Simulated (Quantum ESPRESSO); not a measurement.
# TiC (Fm-3m): zone-centre phonons, part 2 of 3

Which modes does TiC (Fm-3m) have at the zone centre?

Quantum ESPRESSO 7.5; DFT LDA, scalar-relativistic, plane waves, PseudoDojo norm-conserving pseudopotentials.

So far. Step 5 (Linear response at Γ): The acoustic modes at Γ come out as far as 0.7 cm⁻¹ from zero, where they should vanish, a small numerical error.

The database entry behind the starting cell differs from later determinations by our own check (0.1 to 0.3 % short, probably kX units), so it need not match the best structure at ambient conditions.

### Step 6. Modes with the sum rule

A rigid shift of the crystal must cost nothing, but grids and finite bases break this; the acoustic sum rule is imposed before the matrix is diagonalised again.

Contents of dynmat.in:

```
 &input
    fildyn='g.dyn',
    asr='simple',
    fileig='dynmat.eig',
 /
```

Command:

```
> dynmat.x -in dynmat.in > dynmat.out
```

What it wrote:

```text
[banner, memory and clock lines left out]
Program DYNMAT v.7.5

     Reading Dynamical Matrix from file g.dyn
     ...Force constants read
     ...epsilon and Z* not read (not found on file)
     A direction for q was not specified:TO-LO splitting will be absent

     Polarizability (A^3 units)
     multiply by 1.000000 for Clausius-Mossotti correction
         0.000000    0.000000    0.000000
         0.000000    0.000000    0.000000
         0.000000    0.000000    0.000000

     IR activities are in (D/A)^2/amu units

# mode   [cm-1]    [THz]      IR
    1      0.00    0.0000    0.0000
    2      0.00    0.0000    0.0000
    3      0.00    0.0000    0.0000
    4    552.16   16.5532    0.0000
    5    552.16   16.5532    0.0000
    6    552.16   16.5532    0.0000
```

Wall time 0.46 s (1 thread of Arm Neoverse V2, shared host).

Unit eigenvectors of the mass-weighted matrix after the sum rule; no LO-TO term. Modes at Γ, with each element's share of the kinetic energy:

| mode | frequency (cm⁻¹) | symmetry | Ti % | C % |
| --- | --- | --- | --- | --- |
| 1 | 0.0 | acoustic | 80 | 20 |
| 2 | 0.0 | acoustic | 80 | 20 |
| 3 | 0.0 | acoustic | 80 | 20 |
| 4 | 552.2 | T1u | 20 | 80 |
| 5 | 552.2 | T1u | 20 | 80 |
| 6 | 552.2 | T1u | 20 | 80 |

Displacements in mode 5 (552.2 cm⁻¹), the largest set to 1:
```
Ti1  0.00  0.00 -0.25
C2   0.00  0.00  1.00
```

The rule moves no optical mode by more than 0.1 cm⁻¹.

### Step 7. Ground state, volume × 0.94

Bonds stiffen under compression, so frequencies follow the volume; the atoms are not relaxed anew.

Contents of scf.in:

```
 &control
    calculation='scf',
    prefix='x',
    outdir='./tmp',
    pseudo_dir='./pseudo',
    tprnfor=.true.,
    tstress=.true.,
 /
 &system
    ibrav=2,
    celldm(1)=7.89128539,
    nat=2,
    ntyp=2,
    ecutwfc=92.0,
    occupations='smearing',
    smearing='mv',
    degauss=0.02,
 /
 &electrons
    conv_thr=1.0d-12,
    mixing_beta=0.7,
    electron_maxstep=100,
 /
ATOMIC_SPECIES
 Ti     47.8670  Ti.upf
 C      12.0110  C.upf
ATOMIC_POSITIONS crystal
 Ti     0.000000000   0.000000000   0.000000000
 C      0.500000000   0.500000000   0.500000000
K_POINTS automatic
 16 16 16 0 0 0
```

Command:

```
> OMP_NUM_THREADS=1 mpirun -n 4 pw.x -nk 4 -in scf.in > scf.out
```

What it wrote:

```text
[banners, grids, parts of the stress and lines that vanish by symmetry left out]
[banner, memory and clock lines left out]
Program PWSCF v.7.5

[...]
kinetic-energy cutoff     =      92.0000  Ry
     charge density cutoff     =     368.0000  Ry
     scf convergence threshold =      1.0E-12
[...]
Exchange-correlation= SLA  PW   NOGX NOGC
                           (   1   4   0   0   0   0   0)
[...]
48 Sym. Ops., with inversion, found
[...]
number of k points=   145  Marzari-Vanderbilt smearing, width (Ry)=  0.0200
[...]
End of self-consistent calculation
[...]
the Fermi energy is    16.3876 ev
!    total energy              =    -130.89164615 Ry
[...]
convergence has been achieved in  20 iterations
[...]
atom    1 type  1   force =     0.00000000    0.00000000    0.00000000
     atom    2 type  2   force =    -0.00000000    0.00000000    0.00000000
     Total force =     0.000000     Total SCF correction =     0.000000
[...]
total   stress  (Ry/bohr**3)                   (kbar)     P=      197.70
[...]
XML data file, charge density, pseudopotentials, collected wavefunctions
```

Wall time 24 s (4 MPI ranks).

Read from the output:

```yaml
volume_per_atom: 9.102 Å³
pressure: 19.77 GPa
```

### Step 8. Zone-centre response, volume × 0.94

It starts from a fresh copy of the ground state of step 7.

Contents of ph.in:

```
phonons
 &inputph
    prefix='x',
    outdir='./tmp',
    fildyn='s.dyn',
    tr2_ph=1.0d-18,
    alpha_mix(1)=0.4,
    nmix_ph=8,
 /
0.000000000000 0.000000000000 0.000000000000
```

Command:

```
> OMP_NUM_THREADS=1 mpirun -n 4 ph.x -nk 4 -in ph.in > ph.out
```

What it wrote:

```text
[banners, grids, parts of the stress and lines that vanish by symmetry left out]
[banner, memory and clock lines left out]
Program PHONON v.7.5

     ./tmp/x.save/

     IMPORTANT: XC functional enforced from input :
     Exchange-correlation= PW
                           (   1   4   0   0   0   0   0)
     Any further DFT definition will be discarded
     Please, verify this is what you really want

     G-vector sticks info

     Reading collected, re-writing distributed wavefunctions in ./tmp/

     Number and degeneracy of irreps per q-point
       N         xq(1)         xq(2)         xq(3)   N irreps
       1   0.000000000   0.000000000   0.000000000       2
        3   3

     Calculation of q =    0.0000000   0.0000000   0.0000000

     phonons

     bravais-lattice index     =            2
     lattice parameter (alat)  =       7.8913  a.u.
     unit-cell volume          =     122.8523 (a.u.)^3
     number of atoms/cell      =            2
     number of atomic types    =            2
     kinetic-energy cut-off    =      92.0000  Ry
     charge density cut-off    =     368.0000  Ry
     convergence threshold     =      1.0E-18
     beta                      =       0.4000
     number of iterations used =            8
     Exchange-correlation= PW
                           (   1   4   0   0   0   0   0)

     celldm(1)=    7.89129  celldm(2)=    0.00000  celldm(3)=    0.00000
     celldm(4)=    0.00000  celldm(5)=    0.00000  celldm(6)=    0.00000

     crystal axes: (cart. coord. in units of alat)
               a(1) = ( -0.5000  0.0000  0.5000 )
               a(2) = (  0.0000  0.5000  0.5000 )
               a(3) = ( -0.5000  0.5000  0.0000 )

     reciprocal axes: (cart. coord. in units 2 pi/alat)
               b(1) = ( -1.0000 -1.0000  1.0000 )
               b(2) = (  1.0000  1.0000  1.0000 )
               b(3) = ( -1.0000  1.0000 -1.0000 )

     Atoms inside the unit cell:

     Cartesian axes

     site n.  atom      mass           positions (alat units)
        1  Ti     47.8670   tau(    1) = (    0.00000    0.00000    0.00000  )
        2  C      12.0110   tau(    2) = (   -0.50000    0.50000    0.50000  )

     Computing dynamical matrix for
                    q = (   0.0000000   0.0000000   0.0000000 )

     49 Sym.Ops. (with q -> -q+G )

     G cutoff =  580.4751  (  14649 G-vectors)     FFT grid: ( 36, 36, 36)

     number of k points=   145  Marzari-Vanderbilt smearing, width (Ry)=  0.0200

     PseudoPot. # 1 for Ti read from file:
     ./pseudo/Ti.upf
     Pseudo is Norm-conserving + core correction, Zval = 12.0
     Using radial grid of 1568 points,  6 beta functions with:
                l(1) =   0
                l(2) =   0
                l(3) =   1
                l(4) =   1
                l(5) =   2
                l(6) =   2

     PseudoPot. # 2 for C  read from file:
     ./pseudo/C.upf
     Pseudo is Norm-conserving + core correction, Zval =  4.0
     Using radial grid of 1234 points,  4 beta functions with:
                l(1) =   0
                l(2) =   0
                l(3) =   1
                l(4) =   1

     Mode symmetry, O_h (m-3m)  point group:

     Atomic displacements:
     There are    2 irreducible representations

     Representation     1      3 modes -  To be done

     Representation     2      3 modes -  To be done

     Alpha used in Ewald sum =   2.8000

     Representation #   1 modes #   1   2   3

     Self-consistent Calculation
      iter #   1   av.it.:   7.5
      thresh= 1.000E-02 alpha_mix =  0.400 |ddv_scf|^2 =  2.060E-07
      iter #   2   av.it.:  13.7
      thresh= 4.539E-05 alpha_mix =  0.400 |ddv_scf|^2 =  2.552E-08
      iter #   3   av.it.:  14.0
      thresh= 1.597E-05 alpha_mix =  0.400 |ddv_scf|^2 =  4.179E-10
      iter #   4   av.it.:  14.1
      thresh= 2.044E-06 alpha_mix =  0.400 |ddv_scf|^2 =  2.893E-11
      iter #   5   av.it.:  14.2
      thresh= 5.379E-07 alpha_mix =  0.400 |ddv_scf|^2 =  9.290E-14
      iter #   6   av.it.:  13.6
      thresh= 3.048E-08 alpha_mix =  0.400 |ddv_scf|^2 =  2.452E-14
      iter #   7   av.it.:  14.3
      thresh= 1.566E-08 alpha_mix =  0.400 |ddv_scf|^2 =  3.562E-17
      iter #   8   av.it.:  14.9
      thresh= 5.968E-10 alpha_mix =  0.400 |ddv_scf|^2 =  1.064E-18
      iter #   9   av.it.:  14.9
      thresh= 1.031E-10 alpha_mix =  0.400 |ddv_scf|^2 =  4.413E-20

     End of self-consistent calculation

     Convergence has been achieved

     Representation #   2 modes #   4   5   6

     Self-consistent Calculation
      iter #   1   av.it.:   9.7
      thresh= 1.000E-02 alpha_mix =  0.400 |ddv_scf|^2 =  4.688E-06
      iter #   2   av.it.:  13.7
      thresh= 2.165E-04 alpha_mix =  0.400 |ddv_scf|^2 =  2.911E-07
      iter #   3   av.it.:  14.0
      thresh= 5.395E-05 alpha_mix =  0.400 |ddv_scf|^2 =  4.576E-09
      iter #   4   av.it.:  14.9
      thresh= 6.765E-06 alpha_mix =  0.400 |ddv_scf|^2 =  2.586E-11
      iter #   5   av.it.:  13.9
      thresh= 5.085E-07 alpha_mix =  0.400 |ddv_scf|^2 =  4.696E-12
      iter #   6   av.it.:  14.4
      thresh= 2.167E-07 alpha_mix =  0.400 |ddv_scf|^2 =  1.219E-13
      iter #   7   av.it.:  15.0
      thresh= 3.491E-08 alpha_mix =  0.400 |ddv_scf|^2 =  1.351E-16
      iter #   8   av.it.:  13.7
      thresh= 1.162E-09 alpha_mix =  0.400 |ddv_scf|^2 =  3.511E-17
      iter #   9   av.it.:  14.4
      thresh= 5.925E-10 alpha_mix =  0.400 |ddv_scf|^2 =  9.908E-20

     End of self-consistent calculation

     Convergence has been achieved

     Number of q in the star =    1
     List of q in the star:
          1   0.000000000   0.000000000   0.000000000

     Diagonalizing the dynamical matrix

     q = (    0.000000000   0.000000000   0.000000000 )

 **************************************************************************
     freq (    1) =       0.041901 [THz] =       1.397675 [cm-1]
     freq (    2) =       0.041901 [THz] =       1.397675 [cm-1]
     freq (    3) =       0.041901 [THz] =       1.397675 [cm-1]
     freq (    4) =      18.432594 [THz] =     614.845139 [cm-1]
     freq (    5) =      18.432594 [THz] =     614.845139 [cm-1]
     freq (    6) =      18.432594 [THz] =     614.845139 [cm-1]
 **************************************************************************

     Mode symmetry, O_h (m-3m)  point group:

     freq (   1-   3) =          1.4  [cm-1]   --> T_1u G_15  G_4- I
     freq (   4-   6) =        614.8  [cm-1]   --> T_1u G_15  G_4- I
```

Run time: 3.5 min. Hardware: 4 MPI ranks.

This step gave:

- largest acoustic frequency at the zone centre before the sum rule: 1.4 cm⁻¹
- highest optical zone-centre mode (no LO-TO term): 614.9 cm⁻¹
- lowest optical zone-centre mode: 614.9 cm⁻¹

The highest optical mode lies at 614.9 cm⁻¹.

### Step 9. Ground state, volume × 0.96

scf.in: that of step 7 with these lines changed.

```diff
@@ -10,3 +10,3 @@
     ibrav=2,
-    celldm(1)=7.89128539,
+    celldm(1)=7.94685966,
     nat=2,
```

Command:

```
> OMP_NUM_THREADS=1 mpirun -n 4 pw.x -nk 4 -in scf.in > scf.out
```

What it wrote:

```text
[banners, grids, parts of the stress and lines that vanish by symmetry left out]
[banner, memory and clock lines left out]
Program PWSCF v.7.5

[...]
kinetic-energy cutoff     =      92.0000  Ry
     charge density cutoff     =     368.0000  Ry
     scf convergence threshold =      1.0E-12
[...]
Exchange-correlation= SLA  PW   NOGX NOGC
                           (   1   4   0   0   0   0   0)
[...]
48 Sym. Ops., with inversion, found
[...]
number of k points=   145  Marzari-Vanderbilt smearing, width (Ry)=  0.0200
[...]
End of self-consistent calculation
[...]
the Fermi energy is    15.9941 ev
!    total energy              =    -130.89450604 Ry
[...]
convergence has been achieved in  18 iterations
[...]
atom    1 type  1   force =     0.00000000    0.00000000    0.00000000
     atom    2 type  2   force =    -0.00000000    0.00000000   -0.00000000
     Total force =     0.000000     Total SCF correction =     0.000000
[...]
total   stress  (Ry/bohr**3)                   (kbar)     P=      125.17
[...]
XML data file, charge density, pseudopotentials, collected wavefunctions
```

The job ended after 23 s (4 MPI ranks).

Read from the output:

```
volume per atom : 9.296 Å³
pressure        : 12.52 GPa
```

### Step 10. Linear response at Γ, volume × 0.96

It starts from a fresh copy of the ground state of step 9.

ph.in is that of step 8.

Command:

```
> OMP_NUM_THREADS=1 mpirun -n 4 ph.x -nk 4 -in ph.in > ph.out
```

What it wrote:

```text
[banners, grids, parts of the stress and lines that vanish by symmetry left out]
[banner, memory and clock lines left out]
Program PHONON v.7.5

[...]
Exchange-correlation= PW
                           (   1   4   0   0   0   0   0)
[...]
kinetic-energy cut-off    =      92.0000  Ry
     charge density cut-off    =     368.0000  Ry
     convergence threshold     =      1.0E-18
[...]
Exchange-correlation= PW
                           (   1   4   0   0   0   0   0)
[...]
q = (   0.0000000   0.0000000   0.0000000 )
     49 Sym.Ops. (with q -> -q+G )
     G cutoff =  588.6798  (  15065 G-vectors)     FFT grid: ( 36, 36, 36)
     number of k points=   145  Marzari-Vanderbilt smearing, width (Ry)=  0.0200
[...]
Mode symmetry, O_h (m-3m)  point group:
[...]
Representation #   1 modes #   1   2   3
[...]
End of self-consistent calculation
     Convergence has been achieved
     Representation #   2 modes #   4   5   6
[...]
End of self-consistent calculation
     Convergence has been achieved
[...]
q = (    0.000000000   0.000000000   0.000000000 )
[...]
freq (    1) =      -0.048205 [THz] =      -1.607942 [cm-1]
     freq (    2) =      -0.048205 [THz] =      -1.607942 [cm-1]
     freq (    3) =      -0.048205 [THz] =      -1.607942 [cm-1]
     freq (    4) =      17.791566 [THz] =     593.462766 [cm-1]
     freq (    5) =      17.791566 [THz] =     593.462766 [cm-1]
     freq (    6) =      17.791566 [THz] =     593.462766 [cm-1]
[...]
Mode symmetry, O_h (m-3m)  point group:
     freq (   1-   3) =         -1.6  [cm-1]   --> T_1u G_15  G_4- I
     freq (   4-   6) =        593.5  [cm-1]   --> T_1u G_15  G_4- I
```

The job ended after 3.4 min (4 MPI ranks; 14 min of CPU time).

Numbers from this step:

- largest acoustic frequency at the zone centre before the sum rule: -1.61 cm⁻¹
- highest optical zone-centre mode (no LO-TO term): 593.5 cm⁻¹
- lowest optical zone-centre mode: 593.5 cm⁻¹

The highest optical mode lies at 593.5 cm⁻¹, -21.4 from the run before.

### Step 11. Self-consistent run for the response, volume × 0.98

scf.in: that of step 9 with these lines changed.

```diff
@@ -10,3 +10,3 @@
     ibrav=2,
-    celldm(1)=7.94685966,
+    celldm(1)=8.00166732,
     nat=2,
```

Command:

```
> OMP_NUM_THREADS=1 mpirun -n 4 pw.x -nk 4 -in scf.in > scf.out
```

What it wrote:

```text
[banners, grids, parts of the stress and lines that vanish by symmetry left out]
[banner, memory and clock lines left out]
Program PWSCF v.7.5

[...]
kinetic-energy cutoff     =      92.0000  Ry
     charge density cutoff     =     368.0000  Ry
     scf convergence threshold =      1.0E-12
[...]
Exchange-correlation= SLA  PW   NOGX NOGC
                           (   1   4   0   0   0   0   0)
[...]
48 Sym. Ops., with inversion, found
[...]
number of k points=   145  Marzari-Vanderbilt smearing, width (Ry)=  0.0200
[...]
End of self-consistent calculation
[...]
the Fermi energy is    15.6154 ev
!    total energy              =    -130.89613956 Ry
[...]
convergence has been achieved in  19 iterations
[...]
atom    1 type  1   force =     0.00000000    0.00000000   -0.00000000
     atom    2 type  2   force =     0.00000000    0.00000000    0.00000000
     Total force =     0.000000     Total SCF correction =     0.000000
[...]
total   stress  (Ry/bohr**3)                   (kbar)     P=       59.54
[...]
XML data file, charge density, pseudopotentials, collected wavefunctions
```

It took 25 s on 4 MPI ranks.

Read from the output:

```yaml
volume_per_atom: 9.490 Å³
pressure: 5.954 GPa
```

### Step 12. Zone-centre response, volume × 0.98

It starts from a fresh copy of the ground state of step 11.

ph.in is that of step 10.

Command:

```
> OMP_NUM_THREADS=1 mpirun -n 4 ph.x -nk 4 -in ph.in > ph.out
```

What it wrote:

```text
[banners, grids, parts of the stress and lines that vanish by symmetry left out]
[banner, memory and clock lines left out]
Program PHONON v.7.5

[...]
Exchange-correlation= PW
                           (   1   4   0   0   0   0   0)
[...]
kinetic-energy cut-off    =      92.0000  Ry
     charge density cut-off    =     368.0000  Ry
     convergence threshold     =      1.0E-18
[...]
Exchange-correlation= PW
                           (   1   4   0   0   0   0   0)
[...]
q = (   0.0000000   0.0000000   0.0000000 )
     49 Sym.Ops. (with q -> -q+G )
     G cutoff =  596.8278  (  15353 G-vectors)     FFT grid: ( 36, 36, 36)
     number of k points=   145  Marzari-Vanderbilt smearing, width (Ry)=  0.0200
[...]
Mode symmetry, O_h (m-3m)  point group:
[...]
Representation #   1 modes #   1   2   3
[...]
End of self-consistent calculation
     Convergence has been achieved
     Representation #   2 modes #   4   5   6
[...]
End of self-consistent calculation
     Convergence has been achieved
[...]
q = (    0.000000000   0.000000000   0.000000000 )
[...]
freq (    1) =      -0.025082 [THz] =      -0.836660 [cm-1]
     freq (    2) =      -0.025082 [THz] =      -0.836660 [cm-1]
     freq (    3) =      -0.025082 [THz] =      -0.836660 [cm-1]
     freq (    4) =      17.165415 [THz] =     572.576600 [cm-1]
     freq (    5) =      17.165415 [THz] =     572.576600 [cm-1]
     freq (    6) =      17.165415 [THz] =     572.576600 [cm-1]
[...]
Mode symmetry, O_h (m-3m)  point group:
     freq (   1-   3) =         -0.8  [cm-1]   --> T_1u G_15  G_4- I
     freq (   4-   6) =        572.6  [cm-1]   --> T_1u G_15  G_4- I
```

It took 3.3 min on 4 MPI ranks; 13 min of CPU time.

Read from the output:

```
largest acoustic frequency at the zone centre before the sum rule : -0.84 cm⁻¹
highest optical zone-centre mode (no LO-TO term)                  : 572.6 cm⁻¹
lowest optical zone-centre mode                                   : 572.6 cm⁻¹
```

The highest optical mode lies at 572.6 cm⁻¹, -20.9 from the run before.

### Step 13. Ground state, volume × 1.02

scf.in: that of step 11 with these lines changed.

```diff
@@ -10,3 +10,3 @@
     ibrav=2,
-    celldm(1)=8.00166732,
+    celldm(1)=8.10908506,
     nat=2,
```

Command:

```
> OMP_NUM_THREADS=1 mpirun -n 4 pw.x -nk 4 -in scf.in > scf.out
```

What it wrote:

```text
[banners, grids, parts of the stress and lines that vanish by symmetry left out]
[banner, memory and clock lines left out]
Program PWSCF v.7.5

[...]
kinetic-energy cutoff     =      92.0000  Ry
     charge density cutoff     =     368.0000  Ry
     scf convergence threshold =      1.0E-12
[...]
Exchange-correlation= SLA  PW   NOGX NOGC
                           (   1   4   0   0   0   0   0)
[...]
48 Sym. Ops., with inversion, found
[...]
number of k points=   145  Marzari-Vanderbilt smearing, width (Ry)=  0.0200
[...]
End of self-consistent calculation
[...]
the Fermi energy is    14.8994 ev
!    total energy              =    -130.89618235 Ry
[...]
convergence has been achieved in  18 iterations
[...]
atom    1 type  1   force =     0.00000000    0.00000000    0.00000000
     atom    2 type  2   force =     0.00000000    0.00000000    0.00000000
     Total force =     0.000000     Total SCF correction =     0.000000
[...]
total   stress  (Ry/bohr**3)                   (kbar)     P=      -53.61
[...]
XML data file, charge density, pseudopotentials, collected wavefunctions
```

Elapsed: 23 s, on 4 MPI ranks.

Read from the output:

```yaml
volume_per_atom: 9.877 Å³
pressure: -5.361 GPa
```

[end of part 2 of 3]

[Host names and launcher messages were left out of these logs when they were recorded.]

[Logs are printed without paths, hosts, clocks, repeated set-up lines and the standing remarks that a program may print on its own settings, such as how far it seeks lower states.]

[Hosts, paths, dates, database ids (printed as entryN), source tags and the programs' standing remarks are cut or masked in the printed files.]
